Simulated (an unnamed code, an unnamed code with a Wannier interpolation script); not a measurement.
Rows from a G0W0 calculation on MoSO (2H monolayer (Janus)) (unnamed code; G0W0 on PBE, plane waves, PAW; 12×12×1 mesh, 364 empty bands, screening to 80 eV), in eV. Spin-orbit coupling is left out.

```
row                      k  band   start       Σx  Σc at the solution      Vxc
  A                      Γ    v2  -8.007  -21.083               1.740  -19.256
  B  (0.333, 0.333, 0.000)    v1  -6.838  -20.179               0.740  -19.461
  C                      Γ    c1  -3.757  -16.712              -4.046  -21.704
  D  (0.333, 0.333, 0.000)    c1  -4.710  -16.608              -3.669  -21.112
  E                      Γ    v1  -5.798  -21.304               1.350  -19.994
  F  (0.333, 0.333, 0.000)    c2  -3.024  -14.056              -4.509  -19.443
```

Q: Work out each quasiparticle level and how far it moved.

The quasiparticle equation reads E = start + Σx + Σc(E) − Vxc.

```
row  E (eV)  shift (eV)
  A  -8.094      −0.087
  B  -6.815      +0.022
  C  -2.811      +0.946
  D  -3.875      +0.835
  E  -5.757      +0.040
  F  -2.147      +0.877
```

The gap over the computed points goes from 1.09 eV to 1.88 eV.

Limits: not at the basis limit; no spin-orbit coupling.

Run time: 42 min on 4 threads of Arm Neoverse V1, shared host (unnamed code, G0W0, PBE, MoSO, 3 atoms, k-mesh 12×12×1, cutoff 420 eV, 364 empty bands, screening cutoff 80 eV, contour deformation).

[Paths, hosts, dates, memory and timing lines, banners, echoed tables and standing remarks are left out of the program output.]

[Logs are printed without paths, hosts, clocks, repeated set-up lines and the standing remarks that a program may print on its own settings, such as how far it seeks lower states.]

[Runs of the session that timed out or met a known fault of the program may be left out.]

[Hosts, paths, dates, database ids (printed as entryN), source tags and the programs' standing remarks are cut or masked in the printed files.]
